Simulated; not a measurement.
# BaMgHN (built on the sites of a database entry of Ba2HN): following an unstable mode

Which phase does BaMgHN (built on the sites of a database entry of Ba2HN) fall into along its unstable mode, and how much energy does it gain?

Method: DFT LDA, scalar-relativistic, plane waves, PAW.

This is a report of a sequence of runs, with most program output left out.

The structure was built from a prototype and need not be the compound's stable phase.

**1. The structure**

The structure is trigonal, space group R3m (No. 160). Conventional cell: a = 3.473 Å, b = 3.473 Å, c = 18.007 Å, α = 90.00°, β = 90.00°, γ = 120.00°. Mg has 3 N at 2.22 Å nearest. Ba has 3 N at 2.55 Å and 3 H at 2.87 Å nearest. Nearest to H lie 3 Mg at 2.46 Å and 3 Ba at 2.87 Å. Nearest to N lie 3 Mg at 2.22 Å and 3 Ba at 2.55 Å. Farther neighbours and most contacts between anions are not listed.

Coordinates:

```cif
data_structure
_symmetry_space_group_name_H-M 'P 1'
_symmetry_Int_Tables_number 1
_cell_length_a 6.3284
_cell_length_b 6.3284
_cell_length_c 6.3284
_cell_angle_alpha 31.851
_cell_angle_beta 31.851
_cell_angle_gamma 31.851
_cell_volume 62.69
loop_
_atom_site_label
_atom_site_type_symbol
_atom_site_fract_x
_atom_site_fract_y
_atom_site_fract_z
_atom_site_occupancy
Mg1 Mg 0.23673 0.23673 0.23673 1
Ba2 Ba 0.76334 0.76334 0.76334 1
H3 H 0.98234 0.98234 0.98234 1
N4 N 0.51759 0.51759 0.51759 1
```

**2. Response at finite wavevector**

The cell comes from relaxations at this level that are not shown. Stability and thermal properties need the whole zone. Linear response on a 2×2×2 q mesh gives force constants as far as a supercell of that size would, and the tensors from the zone-centre run are typed in so that the long-range dipole term is interpolated apart.

input.yaml

```yaml
crystal:
  lattice:
    - [1.7364178466, 1.0025229554, 6.0024069404]
    - [-1.7364178466, 1.0025229554, 6.0024069404]
    - [0.0, -2.0050409781, 6.0024077642]
  atoms:
    - { symbol: Mg, position: [0.2367323637, 0.2367323637, 0.2367323637] }
    - { symbol: Ba, position: [0.7633362164, 0.7633362164, 0.7633362164] }
    - { symbol: H, position: [-0.0176594457, -0.0176594457, -0.0176594457] }
    - { symbol: "N", position: [0.5175908657, 0.5175908657, 0.5175908657] }
kpoints:
  mp_grid: { grid: [10, 10, 10] }
hamiltonian:
  xc: lda
scf:
  occupations: { method: fixed }
output:
  eigenvalues: true
phonons:
  method: dfpt
  qmesh: [2, 2, 2]
  temperatures: { t_max: 1000, t_step: 50 }
  qpath:
    path:
      - [[0.0, 0.0, 0.0], [-0.5, -0.5, -0.5], [-0.5, -0.18526376, -0.81473624]]
      - [[-0.18526376, 0.18526376, -0.5], [0.0, 0.0, -0.5], [0.0, 0.0, 0.0], [0.0, 0.34263188, -0.34263188]]
      - [[-0.34263188, 0.0, -0.65736812], [-0.5, 0.0, -0.5], [0.0, 0.0, 0.0]]
    npoints: 10
  non_analytic_term:
    high_frequency_dielectric_tensor: [[8.6044, 0.0, 0.0], [0.0, 8.6044, 0.0], [0.0, 0.0, 6.8696]]
    born_effective_charges:
      - { species: Mg, tensor: [[2.158, 0.0, 0.0], [0.0, 2.158, 0.0], [0.0, 0.0, 1.9976]] }
      - { species: Ba, tensor: [[2.8055, 0.0, 0.0], [0.0, 2.8055, 0.0], [0.0, 0.0, 2.0124]] }
      - { species: H, tensor: [[-1.2741, 0.0, 0.0], [0.0, -1.2741, 0.0], [0.0, 0.0, -1.3176]] }
      - { species: "N", tensor: [[-3.6895, 0.0, 0.0], [0.0, -3.6895, 0.0], [0.0, 0.0, -2.6924]] }
    source: "zone-centre run at this cell"
```

The run is started by

```bash
$ dft run input.yaml --threads 4 --pin off --max-ram 7168MiB --backend cpu --events-out ev --progress --plain --runs-dir out
```

Wall time 9.2 min (4 threads of Arm Neoverse V1, shared host); peak memory 1.7 GiB; 36 min of CPU time.

Numbers from this step:

| Quantity | Value |
| --- | --- |
| gap on the k-mesh | 1.141 eV |
| volume per atom | 15.67 Å³ |
| sum-rule residual before enforcement | 4.63e-5 eV/Å² |
| lowest frequency on the path | -36.73 cm⁻¹ |
| point group | 3m |
| highest frequency on the path or at a solved wavevector | 874.4 cm⁻¹ |
| highest optical mode at the zone centre (no LO-TO term) | 780.5 cm⁻¹ |
| lowest optical zone-centre mode | 140.8 cm⁻¹ |
| lowest mode on the q mesh (acoustic modes at Γ apart) | -36.73 cm⁻¹ |

Frequencies (cm⁻¹) solved at each irreducible wavevector; negative means imaginary. Frequencies by wavevector, by row:

| q in reciprocal lattice units | star | mode 1 | mode 2 | mode 3 | mode 4 | mode 10 | mode 11 | mode 12 |
| --- | --- | --- | --- | --- | --- | --- | --- | --- |
| 0 0 0 | 1 | 0 | 0 | 0 | 140.8 | 408.9 | 408.9 | 780.5 |
| 0 0 -0.5 | 3 | -36.7 | 87.9 | 95.7 | 114.3 | 484.5 | 636.9 | 753.3 |
| 0 -0.5 -0.5 | 3 | 56.9 | 71.2 | 108 | 135.6 | 453.2 | 639.9 | 757.9 |
| -0.5 -0.5 -0.5 | 1 | -28.5 | -28.5 | 84.5 | 123.3 | 359.5 | 529.5 | 874.3 |

Interpolated from a 2×2×2 q mesh, rough between the solved points, with the LO-TO term (at Γ the limit along the path; where Γ stands inside the path, tables give the limit on arrival). Phonon branches along the path, in cm⁻¹:

| point | branch 1 | branch 2 | branch 3 | branch 4 | branch 9 | branch 10 | branch 11 | branch 12 |
| --- | --- | --- | --- | --- | --- | --- | --- | --- |
| Γ | 0 | 0 | 0 | 141 | 409 | 409 | 528 | 874 |
| halfway | -21 | -21 | 59 | 130 | 392 | 392 | 528 | 874 |
| T | -28 | -28 | 84 | 123 | 360 | 360 | 530 | 874 |
| halfway | 44 | 69 | 103 | 143 | 409 | 448 | 593 | 782 |
| H2 | 50 | 87 | 99 | 194 | 423 | 533 | 561 | 754 |
| jump to H0 | 50 | 87 | 99 | 194 | 423 | 533 | 561 | 754 |
| halfway | 73 | 82 | 96 | 163 | 452 | 488 | 605 | 752 |
| L | -37 | 88 | 96 | 114 | 438 | 484 | 637 | 753 |
| halfway | 46 | 51 | 104 | 120 | 400 | 472 | 598 | 760 |
| Γ | 0 | 0 | 0 | 141 | 408 | 409 | 560 | 783 |
| halfway | 49 | 67 | 110 | 151 | 414 | 467 | 605 | 754 |
| S0 | 54 | 86 | 99 | 196 | 422 | 536 | 557 | 754 |
| jump to S2 | 54 | 86 | 99 | 196 | 422 | 536 | 557 | 754 |
| halfway | 42 | 84 | 102 | 167 | 432 | 466 | 614 | 757 |
| F | 57 | 71 | 108 | 136 | 400 | 453 | 640 | 758 |
| halfway | 42 | 43 | 106 | 127 | 400 | 454 | 602 | 767 |
| Γ | 0 | 0 | 0 | 141 | 408 | 409 | 556 | 791 |

Symmetry leaves 4 wavevectors to solve. The lowest mode among them, the acoustic zeros apart, lies at q = (0, 0, -0.5) and is imaginary, 36.7i cm⁻¹, so the energy falls along it.

**3. The mode frozen in, largest atomic shift 0 Å**

The mode followed lies at q = (0, 0, -0.5) with frequency 36.7i cm⁻¹, the softest among the wavevectors solved. At small amplitude the distorted cell has space group no. 9 by a symmetry search on the positions. The undistorted cell that holds it gives the zero of energy on the same k mesh.

System of this step: BaMgHN (built on the sites of a database entry of Ba2HN). The structure is trigonal, space group R3m (No. 160). The conventional cell has a = 3.473 Å, b = 3.473 Å, c = 18.007 Å, α = 90.00°, β = 90.00°, γ = 120.00°. Mg has 3 N at 2.22 Å nearest. Nearest to Ba lie 3 N at 2.55 Å and 3 H at 2.87 Å. Nearest to H lie 3 Mg at 2.46 Å and 3 Ba at 2.87 Å. Nearest to N lie 3 Mg at 2.22 Å and 3 Ba at 2.55 Å. Farther neighbours and most contacts between anions are not listed.

input.yaml

```yaml
crystal:
  lattice:
    - [3.4728356932, 0.0, 0.0]
    - [0.0, 6.015127867, -1.6477e-06]
    - [1.7364178466, 1.0025229554, 6.0024069404]
  atoms:
    - { symbol: Mg, position: [0.6449014544, 0.8816338181, 0.7101970911] }
    - { symbol: Mg, position: [0.1449014544, 0.3816338181, 0.7101970911] }
    - { symbol: Ba, position: [0.8549956754, 0.6183318918, 0.2900086492] }
    - { symbol: Ba, position: [0.3549956754, 0.1183318918, 0.2900086492] }
    - { symbol: H, position: [0.5264891686, 0.5088297229, 0.9470216629] }
    - { symbol: H, position: [0.0264891686, 0.0088297229, 0.9470216629] }
    - { symbol: "N", position: [0.2236137014, 0.7412045671, 0.5527725971] }
    - { symbol: "N", position: [0.7236137014, 0.2412045671, 0.5527725971] }
kpoints:
  mp_grid: { grid: [8, 4, 8] }
hamiltonian:
  xc: lda
scf:
  occupations: { method: gaussian, width: 0.02 }
output:
  forces: true
  stress: true
  eigenvalues: true
```

Elapsed: 10 s, on 4 threads; peak memory 0.54 GiB; 40 s of CPU time.

This step gave:

| Property | Result |
| --- | --- |
| pressure | -2.59e-5 GPa |
| gap on the k-mesh | 1.165 eV |
| energy from the undistorted cell | 0 meV/atom |

At this level the gap is 1.17 eV on the k-mesh of the self-consistent run, which can miss the band edges.

**4. The mode frozen in, largest atomic shift 0.14 Å**

The atoms are moved along the unstable eigenvector, the largest shift by 0.14 Å, with the cell fixed.

input.yaml

```yaml
crystal:
  lattice:
    - [3.4728356932, 0.0, 0.0]
    - [0.0, 6.015127867, -1.6477e-06]
    - [1.7364178466, 1.0025229554, 6.0024069404]
  atoms:
    - { symbol: Mg, position: [0.6339409696, 0.8816338181, 0.7101970911] }
    - { symbol: Mg, position: [0.1558619393, 0.3816338181, 0.7101970911] }
    - { symbol: Ba, position: [0.8499032548, 0.6183318918, 0.2900086492] }
    - { symbol: Ba, position: [0.360088096, 0.1183318918, 0.2900086492] }
    - { symbol: H, position: [0.486176291, 0.5088297229, 0.9470216629] }
    - { symbol: H, position: [0.0668020461, 0.0088297229, 0.9470216629] }
    - { symbol: "N", position: [0.2146076307, 0.7412045671, 0.5527725971] }
    - { symbol: "N", position: [0.7326197722, 0.2412045671, 0.5527725971] }
kpoints:
  mp_grid: { grid: [8, 4, 8] }
hamiltonian:
  xc: lda
scf:
  occupations: { method: gaussian, width: 0.02 }
output:
  forces: true
  stress: true
  eigenvalues: true
```

Elapsed: 9.4 s, on 4 threads; peak memory 0.54 GiB; 37 s of CPU time.

This step gave:

```
pressure                         : 0.05498 GPa
gap on the k-mesh                : 1.174 eV
energy from the undistorted cell : -0.035 meV/atom
```

The energy, extrapolated to zero smearing, is -0.04 meV/atom against the undistorted cell.

The run ends at a pressure of 0.05 GPa, with forces up to 0.023 eV/Å.

**5. Energy along the mode, all amplitudes (two of the runs are shown above)**

An imaginary frequency means negative curvature, so the energy should fall and then rise again as anharmonic terms take over.

Numbers from this step:

| Item | Value |
| --- | --- |
| depth at the lowest point sampled | 0.035 meV/atom |
| largest atomic shift at that point | 0.14 Å |

Table of energy from the parent by largest atomic shift:

| largest atomic shift (Å) | energy from the parent (meV/atom) |
| --- | --- |
| 0.000 | 0 |
| 0.040 | -0.006 |
| 0.080 | -0.019 |
| 0.140 | -0.035 |
| 0.220 | 0.046 |
| 0.320 | 0.6 |
| 0.450 | 2.91 |
| 0.600 | 9.46 |

Displacement at unit largest shift by atom:

| atom | x (Å) | y (Å) | z (Å) | size |
| --- | --- | --- | --- | --- |
| Mg1 | -0.27 | 0.00 | 0.00 | 0.27 |
| Mg2 | 0.27 | 0.00 | 0.00 | 0.27 |
| Ba3 | -0.13 | 0.00 | 0.00 | 0.13 |
| Ba4 | 0.13 | 0.00 | 0.00 | 0.13 |
| H5 | -1.00 | 0.00 | 0.00 | 1.00 |
| H6 | 1.00 | 0.00 | 0.00 | 1.00 |
| N7 | -0.22 | 0.00 | 0.00 | 0.22 |
| N8 | 0.22 | 0.00 | 0.00 | 0.22 |

The lowest of the steps tried is at 0.14 Å, 0.035 meV/atom below the parent; the bottom of the well need not coincide with a step.

**6. Relaxation from the frozen mode**

Starting from the lowest point found, all atoms and the cell are let go, so that strain and other modes of the same symmetry can join in.

input.yaml: that of step 4 with these lines changed.

```diff
@@ -19,3 +19,3 @@
 scf:
-  occupations: { method: gaussian, width: 0.02 }
+  occupations: { method: fixed }
 output:
@@ -24 +24,6 @@
   eigenvalues: true
+relax:
+  adjacent_minimum: "off"
+  f_tol: 0.002
+  max_steps: 120
+  cell: { stress_tol: 0.03 }
```

The job ended after 3.7 min (4 threads; peak memory 0.61 GiB).

Relaxation path:

| step | energy less that of the first step (eV) | largest force component (eV/Å) | pressure (GPa) | volume (Å³) |
| --- | --- | --- | --- | --- |
| 1 | 0.0000 | 0.0231 | 0.05 | 125.39 |
| 2 | -0.0004 | 0.0186 | 0.01 | 125.48 |
| 3 | -0.0016 | 0.0198 | -0.02 | 125.52 |
| 4 | -0.0037 | 0.0283 | 0.04 | 125.58 |
| 5 | -0.0080 | 0.0405 | -0.09 | 125.62 |
| 6 | -0.0146 | 0.1343 | 0.26 | 125.89 |
| 7 | -0.0499 | 0.4762 | 1.31 | 126.15 |
| 8 | -0.1040 | 0.6089 | 2.10 | 126.29 |
| 9 | -0.1934 | 0.6615 | 2.11 | 127.50 |
| 10 | -0.3298 | 0.5562 | 1.64 | 128.49 |
| 11 | -0.4854 | 0.5008 | 0.91 | 129.85 |
| 12 | -0.6443 | 0.4805 | 0.43 | 130.47 |
| 13 | -0.8269 | 0.2605 | -0.24 | 130.73 |
| 14 | -0.9450 | 0.1427 | -0.34 | 130.53 |
| 15 | -0.9947 | 0.0494 | 0.05 | 129.33 |
| 16 | -0.9947 | 0.0616 | -0.02 | 129.56 |
| 17 | -0.9957 | 0.0125 | 0.02 | 129.40 |
| 18 | -0.9957 | 0.0008 | 0.00 | 129.44 |
| 19* | -1.0036 | 0.0015 | 0.09 | 129.44 |
| 20 | -1.0035 | 0.0019 | 0.01 | 129.57 |
| 21* | -1.0038 | 0.0019 | 0.01 | 129.57 |

Relaxation steps marked * repeat the geometry before them on a plane-wave basis chosen anew for their cell, so energy and pressure can jump there.

The run keeps the 2 symmetry operations that it works with, so distortions that break them were not tested.

| cell as run | before | after | change |
| --- | --- | --- | --- |
| a (Å) | 3.473 | 3.570 | +2.8 % |
| b (Å) | 6.015 | 6.183 | +2.8 % |
| c (Å) | 6.328 | 6.221 | -1.7 % |
| α (°) | 80.89 | 80.46 | -0.5 % |
| β (°) | 74.07 | 73.33 | -1.0 % |
| volume (Å³/atom) | 15.67 | 16.20 | +3.3 % |

The atoms that moved most (Å, as changes of fractional coordinates times the final cell):

| atom | dx | dy | dz | length |
| --- | --- | --- | --- | --- |
| H5 | -1.641 | -0.773 | 0.320 | 1.842 |
| H6 | 1.641 | -0.773 | 0.320 | 1.842 |
| Mg2 | -0.039 | 0.258 | -0.147 | 0.299 |
| Mg1 | 0.039 | 0.258 | -0.147 | 0.299 |
| Ba3 | 0.018 | 0.258 | -0.138 | 0.293 |
| Ba4 | -0.018 | 0.258 | -0.138 | 0.293 |
| N7 | 0.032 | 0.258 | -0.035 | 0.262 |
| N8 | -0.032 | 0.258 | -0.035 | 0.262 |

The relaxed structure:

```cif
data_structure
_symmetry_space_group_name_H-M 'P 1'
_symmetry_Int_Tables_number 1
_cell_length_a 3.5699
_cell_length_b 6.1834
_cell_length_c 6.2211
_cell_angle_alpha 80.464
_cell_angle_beta 73.326
_cell_angle_gamma 90.000
_cell_volume 129.57
loop_
_atom_site_label
_atom_site_type_symbol
_atom_site_fract_x
_atom_site_fract_y
_atom_site_fract_z
_atom_site_occupancy
Mg1 Mg 0.65747 0.92748 0.68509 1
Mg2 Mg 0.15744 0.42748 0.68509 1
Ba3 Ba 0.86674 0.66391 0.26651 1
Ba4 Ba 0.36675 0.16391 0.26651 1
H5 H 0.99921 0.37474 0.00158 1
H6 H 0.49922 0.87474 0.00158 1
N7 N 0.22660 0.78386 0.54682 1
N8 N 0.72658 0.28386 0.54682 1
```

Numbers from this step:

```
pressure          : 0.01265 GPa
gap on the k-mesh : 1.917 eV
volume per atom   : 16.20 Å³
```

The distorted start has space group Cc; the relaxation ends in R3m.

**7. The new phase in its own primitive cell**

The relaxed structure is symmetrised, reduced to its primitive cell and relaxed tightly, as its phonons need.

System of this step: BaMgHN (built on the sites of a database entry of Ba2HN). It takes space group R3m (No. 160, trigonal). The conventional cell has a = 3.570 Å, b = 3.570 Å, c = 17.609 Å, α = 90.00°, β = 90.00°, γ = 120.00°. Nearest to Mg lie 1 H at 1.86 Å and 3 N at 2.22 Å. Nearest to Ba lie 3 H at 2.58 Å and 3 N at 2.64 Å. Nearest to H lie 1 Mg at 1.86 Å and 3 Ba at 2.58 Å. Nearest to N lie 3 Mg at 2.22 Å and 3 Ba at 2.64 Å. Farther neighbours and most contacts between anions are not listed.

input.yaml

```yaml
crystal:
  lattice:
    - [1.7849761249, 1.0305564462, 5.8697132641]
    - [-1.7849761249, 1.0305564462, 5.8697132641]
    - [0.0, -2.0611128924, 5.8697132641]
  atoms:
    - { symbol: Mg, position: [0.1450384848, 0.1450384848, 0.1450384848] }
    - { symbol: Ba, position: [0.6721771961, 0.6721771961, 0.6721771961] }
    - { symbol: H, position: [0.2505340655, 0.2505340655, 0.2505340655] }
    - { symbol: "N", position: [0.4322805262, 0.4322805262, 0.4322805262] }
kpoints:
  mp_grid: { grid: [9, 9, 9] }
hamiltonian:
  xc: lda
scf:
  occupations: { method: fixed }
output:
  forces: true
  stress: true
  eigenvalues: true
relax:
  adjacent_minimum: "off"
  f_tol: 0.001
  max_steps: 60
  cell: { stress_tol: 0.01 }
```

Elapsed: 18 s, on 4 threads; peak memory 0.46 GiB; 70 s of CPU time.

Little changed from the start: no atom moved by 0.005 Å and no cell edge by 0.1 %.

Numbers from this step:

| Item | Value |
| --- | --- |
| pressure | -4.28e-4 GPa |
| gap on the k-mesh | 1.955 eV |
| direct gap on mesh | 2.132 eV |

The largest force component left is 0.92 meV/Å and the pressure is 0.000 GPa, within the tolerances set. The cell now holds 16.20 Å³/atom.

[end of part 1 of 2]

[Logs are printed without paths, hosts, clocks, repeated set-up lines and the standing remarks that a program may print on its own settings, such as how far it seeks lower states.]

[Hosts, paths, dates, database ids (printed as entryN), source tags and the programs' standing remarks are cut or masked in the printed files.]
